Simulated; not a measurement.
# 3-layer honeycomb GeSe (AB) in a perpendicular field

What dipole does a perpendicular field induce in the 3-layer honeycomb GeSe (AB), and does the gap follow? A positive field points along +c.

Method: plane-wave DFT, PBE-D3(BJ), built-in PAW.

This is a report of a sequence of runs, with most program output left out.

## 1. Set-up

The cell holds 6 atoms: 3 Se and 3 Ge. Cell: a = 3.670 Å, b = 3.670 Å, c = 28.450 Å, α = 90.0°, β = 90.0°, γ = 120.0°. Regions: layer 1: honeycomb GeSe, 2 atoms (1 Se and 1 Ge); layer 2: honeycomb GeSe, 2 atoms (1 Se and 1 Ge); layer 3: honeycomb GeSe, 2 atoms (1 Se and 1 Ge). Vacuum lies along c.

## 2. Relaxing the slab

The starting cell is a guess, so the in-plane lattice and the atoms are relaxed first, with the slab cut off from its images along the normal. The program lengthens the vector along the normal by itself, so c and the volume that it reports differ from the typed ones.

Input file input.yaml:

```yaml
crystal:
  lattice:
    - [3.67, 0.0, 0.0]
    - [-1.835, 3.1783132319, 0.0]
    - [0.0, 0.0, 28.45]
  atoms:
    - { symbol: Se, position: [0.6666666667, 0.3333333333, 0.316344464] }
    - { symbol: Ge, position: [0.3333333333, 0.6666666667, 0.3673110721] }
    - { symbol: Se, position: [0.0, 0.0, 0.474516696] }
    - { symbol: Ge, position: [0.6666666667, 0.3333333333, 0.525483304] }
    - { symbol: Se, position: [0.6666666667, 0.3333333333, 0.6326889279] }
    - { symbol: Ge, position: [0.3333333333, 0.6666666667, 0.683655536] }
  periodic: [true, true, false]
kpoints:
  mp_grid: { grid: [12, 12, 1] }
hamiltonian:
  xc: pbe
  dispersion: d3bj
scf:
  occupations: { method: fermi_dirac, width: 0.05 }
  convergence: { dr2_threshold: 1.0e-09 }
relax:
  f_tol: 0.004
  max_steps: 90
  cell: {}
output:
  write_potential: true
  write_density: true
  volumetric_format: npy
```

Started as:

```
$ dft run input.yaml --threads 4 --pin off --max-ram 6144MiB --backend cpu --events-out ev --progress --plain --runs-dir out
```

Run time: 2.5 min. Hardware: 4 threads of Arm Neoverse V1, shared host; peak memory 1.1 GiB.

Relaxation path:

```
step  energy less that of the first step (eV)  largest force component (eV/Å)  volume (Å³)
   1                                   0.0000                          0.6200       521.40
   2                                  -0.1265                          0.3069       523.57
   3                                  -0.1366                          0.3000       523.37
   4                                  -0.1434                          0.3356       521.45
   5                                  -0.1513                          0.0068       522.12
   6                                  -0.1515                          0.0076       521.50
   7                                  -0.1518                          0.0146       520.00
   8                                  -0.1518                          0.0008       519.60
   9                                  -0.1518                          0.0021       519.41
 10*                                  -0.1518                          0.0021       519.41
```

Relaxation steps marked * repeat the geometry before them on a plane-wave basis chosen anew for their cell, so energy and pressure can jump there.

The run keeps the 6 symmetry operations that it works with, so distortions that break them were not tested.

```
cell as run  before  after  change
      a (Å)   3.670  3.663  -0.2 %
      b (Å)   3.670  3.663  -0.2 %
```

The atoms that moved most (Å, along periodic axes as changes of fractional coordinates times the final cell, across vacuum about the mean position):

```
atom     dx     dy      dz  length
 Se5  0.000  0.000   0.354   0.354
 Ge6  0.000  0.000   0.351   0.351
 Ge4  0.000  0.000  -0.294   0.294
 Se3  0.000  0.000  -0.286   0.286
 Ge2  0.000  0.000  -0.071   0.071
 Se1  0.000  0.000  -0.054   0.054
```

Final coordinates:

```xyz
6
Lattice="3.6630 0.0000 0.0000 -1.8315 3.1723 0.0000 0.0000 0.0000 44.7000" Properties=species:S:1:pos:R:3
Se    1.8315    1.0574    8.9462
Ge    0.0000    2.1148   10.3789
Se    0.0000    0.0000   13.2143
Ge    1.8315    1.0574   14.6561
Se    1.8315    1.0574   18.3539
Ge    0.0000    2.1148   19.8006
```

Numbers from this step:

* energy at zero smearing: -29294.8192 eV

The lattice constant a goes from 3.670 to 3.663 Å.

## 3. Single point, field 0

A sawtooth potential applies the field, turning back in the middle of the vacuum. With the dipole correction the typed value is the field outside the slab. The induced dipole is small, so the SCF threshold is tight.

The cell differs from the one that the last finished run ended in (c 44.700 → 28.854 Å).

Input file input.yaml:

```yaml
crystal:
  lattice:
    - [3.6630042727, 0.0, 0.0]
    - [-1.8315021363, 3.1722547543, 0.0]
    - [0.0, 0.0, 28.8543564542]
  atoms:
    - { symbol: Se, position: [0.6666666667, 0.3333333333, 0.3119113058] }
    - { symbol: Ge, position: [0.3333333333, 0.6666666667, 0.3615657953] }
    - { symbol: Se, position: [0.0, 0.0, 0.459830346] }
    - { symbol: Ge, position: [0.6666666667, 0.3333333333, 0.5097981178] }
    - { symbol: Se, position: [0.6666666667, 0.3333333333, 0.6379515042] }
    - { symbol: Ge, position: [0.3333333333, 0.6666666667, 0.6880886942] }
kpoints:
  mp_grid: { grid: [18, 18, 1] }
  band_path:
    path: [[0, 0, 0], [0.5, 0, 0], [0.33333333, 0.33333333, 0], [0, 0, 0]]
    npoints: 16
hamiltonian:
  xc: pbe
  dispersion: d3bj
scf:
  occupations: { method: fermi_dirac, width: 0.02585 }
  convergence: { dr2_threshold: 1.0e-10 }
efield:
  axis: 3
  dipole_correction: true
  ramp_position: 0.97
  ramp_width: 0.06
  amplitude: 0
output:
  dos: { projected: true, e_range: [-6, 5] }
  bader: true
  write_potential: true
  write_density: true
  volumetric_format: npy
  elf: true
```

Run time: 50 s. Hardware: 4 threads; peak memory 1.1 GiB; 3.3 min of CPU time.

This step gave:

```yaml
dipole_along_the_normal: 0.09289 e·Å
gap_along_the_path: 0.4143 eV
smallest_direct_gap_along_the_path: 0.8885 eV
step_between_the_vacuum_levels: -1.447 eV
ionisation_energy_upper_face: 3.821 eV
electron_affinity_upper_face: 3.407 eV
ionisation_energy_lower_face: 5.268 eV
gap_the_smaller_of_path_and_mesh: 0.4143 eV
```

Running mean over a fixed 2.7 Å (it still follows the layers) of the planar mean; the ramp of the sawtooth is left out. Electron's electrostatic potential energy less the Fermi level against z:

```
z (Å)  electron's electrostatic potential energy less the Fermi level (eV)
    4                                                                 5.05
    5                                                                 5.05
    6                                                                 5.01
    7                                                                 4.18
    8                                                                 1.18
    9                                                                -2.77
   10                                                                -4.60
   11                                                                -2.27
   12                                                               -0.829
   13                                                                -2.37
   14                                                                -5.35
   15                                                                -3.39
   16                                                                0.148
   17                                                                 1.03
   18                                                                -2.07
   19                                                                -5.61
   20                                                                -4.19
   21                                                               -0.607
   22                                                                 2.92
   23                                                                 3.55
   24                                                                 3.60
   25                                                                 3.61
```

The density of states has structure finer than the step of the table below, so its rows give means over 0.25 eV, whole bins alone (the curve runs from -6 to 2.19 eV). Peaks (eV: height): -4.790: 8.63, -3.850: 14.5, -3.240: 10.9, -2.440: 9.67, -1.560: 8.23, 1.000: 11.3, 2.050: 9.83.

The density of states by energy, zero at the Fermi level of the run, which the smearing sets inside the gap; means over each step:

```
energy (eV)  density of states (states/eV a cell)
      -5.75                               0.00613
      -5.50                                 0.448
      -5.25                                  1.26
      -5.00                                  4.87
      -4.75                                  5.14
      -4.50                                  2.59
      -4.25                                  3.48
      -4.00                                  3.98
      -3.75                                  5.69
      -3.50                                  3.49
      -3.25                                  5.11
      -3.00                                  4.32
      -2.75                                  5.05
      -2.50                                  6.67
      -2.25                                  4.48
      -2.00                                  2.56
      -1.75                                  3.44
      -1.50                                  4.00
      -1.25                                  1.67
      -1.00                                  1.04
      -0.75                                 0.822
      -0.50                                 0.753
      -0.25                                 0.942
       0.00                                     0
       0.25                                 0.751
       0.50                                  1.75
       0.75                                  4.28
       1.00                                  5.28
       1.25                                  2.26
       1.50                                  1.94
       1.75                                  1.80
       2.00                                  5.58
```

Projected DOS per atom over height of the atomic layer and energy from the Fermi level. Layers: Se Ge Se Ge Se Ge from below.

Values in states/eV, 22 rows by 6 columns, each cell a mean:
```
0.70 1.30 0.45 0.87 0.38 0.86
0.16 0.23 0.31 0.62 0.08 0.15
0.15 0.17 0.40 0.78 0.35 0.56
0.23 0.25 0.59 1.02 0.95 1.58
0.06 0.06 0.17 0.28 0.47 0.89
0.01 0.01 0.02 0.04 0.06 0.14
0.30 0.18 0.13 0.10 0.01 0.02
0.30 0.23 0.11 0.10 0.01 0.01
0.45 0.35 0.10 0.12 0.01 0.01
1.02 0.64 0.19 0.23 0.06 0.06
1.07 0.80 0.77 0.60 0.41 0.34
0.73 0.35 0.72 0.45 0.45 0.28
1.17 0.48 1.28 1.10 1.42 1.10
0.79 0.37 0.86 0.47 1.29 1.11
1.46 0.61 1.05 0.44 0.69 0.27
0.91 0.39 0.84 0.35 0.92 0.34
1.29 0.71 1.13 0.52 0.85 0.33
0.26 0.25 0.65 0.28 1.17 0.45
0.39 0.43 1.42 0.71 0.90 0.45
0.05 0.08 0.65 0.43 1.59 0.90
0.00 0.00 0.03 0.02 0.30 0.18
0.00 0.00 0.00 0.00 0.01 0.00
```
Columns: height of the atomic layer (Å) from 9 to 19.9 (not evenly spaced); rows upwards: energy from the Fermi level (eV) from -5.96 to 2.14.

Electronic bands along the path, in eV, zero at the Fermi level of the run, which the smearing sets inside the gap:

```
  point  band 42  band 43  band 44  band 45  band 46  band 47  band 48  band 49
      Γ    -1.72    -1.11    -1.11    -0.38     0.51     1.16     2.22     2.62
halfway    -2.38    -1.93    -1.63    -0.75     0.47     1.08     1.86     2.75
      M    -3.11    -2.82    -2.53    -1.66     0.43     0.62     1.73     1.92
halfway    -3.24    -2.91    -2.53    -1.66     0.86     1.00     2.07     2.33
      K    -3.16    -2.93    -2.42    -2.05     0.51     1.00     1.47     2.36
halfway    -2.79    -2.30    -1.58    -0.73     1.07     1.51     2.31     2.48
      Γ    -1.72    -1.11    -1.11    -0.38     0.51     1.16     2.22     2.62
```

Valence density in the ca plane at fractional y = 0.333, with atoms of Se and Ge within 0.2 Å of it. It is the smooth field of the valence electrons, not physical close to the nuclei.

Ten steps, logarithmic in the rise over the least value, from '0' (0 e/Å³) to '9' (27 e/Å³), each cell a mean:
```
00000000000000000012221110000001111221000000
00000000000000000124642100000000112553100001
00000000000000000137974100000000015995210012
00000000000000000138984100000000015995210012
00000000000000000125653100000000113563100001
00000000000000000012322110000000111221100001
00000000000000000001111111000011111110000000
00000000000000000000001111000011111000000000
00000000000000000000001111000011111000000000
00000000000000000001111111000011111100000000
```
Columns run along c (16.0 Å, from fractional 0.06 to 0.61 of the cell), rows up along a (3.7 Å). Atoms in or near the plane, at fractional coordinates: Se at (0.31, 0.67), Ge at (0.51, 0.67).

ELF in the ca plane at fractional y = 0.333, with atoms of Se and Ge within 0.2 Å of it. It is the smooth field of the valence electrons, not physical close to the nuclei.

Values, 6 rows by 16 columns, each cell a mean:
```
0.00 0.00 0.00 0.00 0.03 0.31 0.75 0.75 0.54 0.19 0.09 0.37 0.39 0.49 0.44 0.44
0.00 0.00 0.00 0.00 0.06 0.50 0.84 0.43 0.57 0.08 0.02 0.14 0.19 0.25 0.52 0.58
0.00 0.00 0.00 0.00 0.05 0.47 0.83 0.56 0.57 0.10 0.03 0.17 0.24 0.32 0.51 0.56
0.00 0.00 0.00 0.00 0.02 0.21 0.63 0.71 0.50 0.27 0.14 0.48 0.44 0.49 0.36 0.35
0.00 0.00 0.00 0.00 0.00 0.02 0.11 0.26 0.34 0.45 0.26 0.67 0.49 0.18 0.06 0.05
0.00 0.00 0.00 0.00 0.00 0.04 0.24 0.40 0.38 0.43 0.24 0.65 0.50 0.28 0.12 0.11
```
Columns run along c (16.0 Å, from fractional 0.06 to 0.61 of the cell), rows up along a (3.7 Å). Atoms in or near the plane, at fractional coordinates: Se at (0.31, 0.67), Ge at (0.51, 0.67).

Electrostatic potential energy in the ca plane at fractional y = 0.333, with atoms of Se and Ge within 0.2 Å of it. With pseudopotentials it is smooth inside the atoms' cores, unlike the true potential.

Values in eV, 6 rows by 16 columns, each cell a mean:
```
  6   6   6   6   6   6  -1 -13  -1   3   4   2  -8 -12   3   3
  6   6   6   6   6   6  -7 -10  -7   4   5   2 -19 -22   1  -1
  6   6   6   6   6   6  -6 -13  -6   4   5   3 -17 -21   2   0
  6   6   6   6   6   6   2  -7  -1   3   4   2  -4  -6   4   4
  6   6   6   6   6   6   5   3  -2   0   3  -3   0   3   5   5
  6   6   6   6   6   6   5   2  -1   1   4  -2   0   2   4   5
```
Columns run along c (16.0 Å, from fractional 0.06 to 0.61 of the cell; values clipped at the 3rd and 97th percentile), rows up along a (3.7 Å). Atoms in or near the plane, at fractional coordinates: Se at (0.31, 0.67), Ge at (0.51, 0.67).

The gap is 0.41 eV, with the valence edge 3.82 eV and the conduction edge 3.41 eV under the upper vacuum level.

## 4. Atoms held, field 0.1 V/Å

Changes to input.yaml since step 3:

```diff
@@ -28,6 +28,4 @@
   ramp_width: 0.06
-  amplitude: 0
+  amplitude: 0.1
 output:
-  dos: { projected: true, e_range: [-6, 5] }
-  bader: true
   write_potential: true
@@ -35,2 +33 @@
   volumetric_format: npy
-  elf: true
```

Wall time 42 s (4 threads); peak memory 1.1 GiB.

The dipole is 0.171 e·Å, 0.0786 e·Å from its value without field, and the gap 0.496 eV.

## 5. Atoms held, field -0.1 V/Å

Changes to input.yaml since step 4:

```diff
@@ -28,3 +28,3 @@
   ramp_width: 0.06
-  amplitude: 0.1
+  amplitude: -0.1
 output:
```

It took 44 s on 4 threads; peak memory 1.1 GiB.

The dipole is 0.0138 e·Å, -0.0791 e·Å from its value without field, and the gap 0.327 eV.

## 6. Single point, field 0.2 V/Å

Changes to input.yaml since step 5:

```diff
@@ -28,3 +28,3 @@
   ramp_width: 0.06
-  amplitude: -0.1
+  amplitude: 0.2
 output:
```

It took 42 s on 4 threads; peak memory 1.1 GiB; 2.7 min of CPU time.

The dipole is 0.250 e·Å, 0.157 e·Å from its value without field, and the gap 0.565 eV.

## 7. Atoms held, field -0.2 V/Å

Changes to input.yaml since step 6:

```diff
@@ -28,3 +28,3 @@
   ramp_width: 0.06
-  amplitude: 0.2
+  amplitude: -0.2
 output:
```

Elapsed: 44 s, on 4 threads; peak memory 1.1 GiB.

The dipole is -0.0661 e·Å, -0.159 e·Å from its value without field, and the gap 0.242 eV.

## 8. Atoms held, field 0.35 V/Å

Changes to input.yaml since step 7:

```diff
@@ -28,4 +28,6 @@
   ramp_width: 0.06
-  amplitude: -0.2
+  amplitude: 0.35
 output:
+  dos: { projected: true, e_range: [-6, 5] }
+  bader: true
   write_potential: true
@@ -33 +35,2 @@
   volumetric_format: npy
+  elf: true
```

Wall time 54 s (4 threads); peak memory 1.1 GiB; 3.6 min of CPU time.

The dipole is 0.367 e·Å, 0.274 e·Å from its value without field, and the gap 0.645 eV.

(Continued in part 2 of 2.)

[Logs are printed without paths, hosts, clocks, repeated set-up lines and the standing remarks that a program may print on its own settings, such as how far it seeks lower states.]

[Hosts, paths, dates, database ids (printed as entryN), source tags and the programs' standing remarks are cut or masked in the printed files.]

[Maps of the electrostatic potential energy from the program leave out the sawtooth potential of an applied field or a dipole correction, so their vacuum need not be flat; planar profiles and work functions include it.]

[The density of states shown here was stored with 400 of the rows of the run's finer table, so its peaks can read low, often by over a quarter, or be missed, and its means over a window can be off by a tenth or more.]
